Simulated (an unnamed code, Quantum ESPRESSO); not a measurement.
## GaN (001), zinc blende: biaxial strain and the free axis

A thin film takes the in-plane lattice of its substrate and is free along the normal. How do the free axis and the stress follow the misfit? The strained cell has c along the film normal; unstrained it is a = 3.1817 Å, b = 3.1817 Å, c = 4.4996 Å, α = 90.00°, β = 90.00°, γ = 90.00°, with 4 atoms.

Calculated with Quantum ESPRESSO 7.5, PBEsol, PseudoDojo 0.4.1 norm-conserving potentials, cutoff 1170 eV, Fermi–Dirac smearing 0.02 eV, k-mesh 9×9×6, no spin polarisation, no spin-orbit coupling.

Relaxed positions at 0 %:

```csv
atom,x,y,z
Ga,0.0000,0.0000,0.0000
Ga,0.5000,0.5000,0.5000
N,0.5000,0.0000,0.7500
N,0.0000,0.5000,0.2500
```

```
ε∥ (%)   a (Å)   c (Å)  ε⊥ (%)  σ (GPa, tension positive)
    −3  3.0862  4.6406   3.134                      −8.60
    −2  3.1181  4.5948   2.115                      −5.53
    −1  3.1499  4.5477   1.071                      −2.67
     0  3.1817  4.4996   0.000                       0.01
     2  3.2453  4.3988  −2.241                       4.79
     3  3.2771  4.3461  −3.410                       6.94
```

**Question.** Fit both responses and give the free strain and the stress at +1 %, a row left out above.

Least squares with y = y0 + y1 ε + y2 ε² (ε in %) gives ε⊥ = −0.002 + (−1.0901) ε + (−0.0151) ε² and σ = 0.01 + (2.587) ε + (−0.093) ε² GPa. The linear terms put the ratio of free to applied strain at −1.090 and the biaxial modulus at 259 GPa.

At +1 % the free strain comes out as −1.107 %. The run itself gives −1.105 %, so the estimate misses by 0.002 %; the fitted rows themselves lie up to 0.003 % off the law.

The stress comes out as 2.50 GPa. The run itself gives 2.48 GPa, so the estimate misses by 0.02 GPa; the fitted rows themselves lie up to 0.02 GPa off the law.

For a cubic crystal strained in (001), ε⊥/ε∥ = −R with R = 2C12/C11, the modulus is C11 + C12 − 2C12²/C11 = C11(1 + R/2 − R²/2), so C11 = 272 GPa and C12 = 148 GPa.

The negative ε² term means that the crystal stiffens in compression and softens in tension.

The same fit over all rows at other levels or in other programs gives the strain ratio = −1.101 with LDA (Quantum ESPRESSO, GBRV), −1.088 with PBEsol (Quantum ESPRESSO, GBRV) and −1.089 with PBEsol (unnamed code).

Measured cost of this study's runs, whether or not they are used above (GaN), on shared hosts:

| program | run | level | atoms | k-mesh | cutoff | hardware | runs | wall time |
| --- | --- | --- | --- | --- | --- | --- | --- | --- |
| unnamed code | cell relaxation | PBEsol | 2 | 11×11×11 | 600 eV | 8 threads of Arm Neoverse N1 | 1 | 3.4 s |
| unnamed code | cell relaxation and bands | PBEsol | 4 | 9×9×6 | 600 eV | 8 threads of Arm Neoverse N1 | 7 | 10 to 19 s each |

[Logs are printed without paths, hosts, clocks, repeated set-up lines and the standing remarks that a program may print on its own settings, such as how far it seeks lower states.]
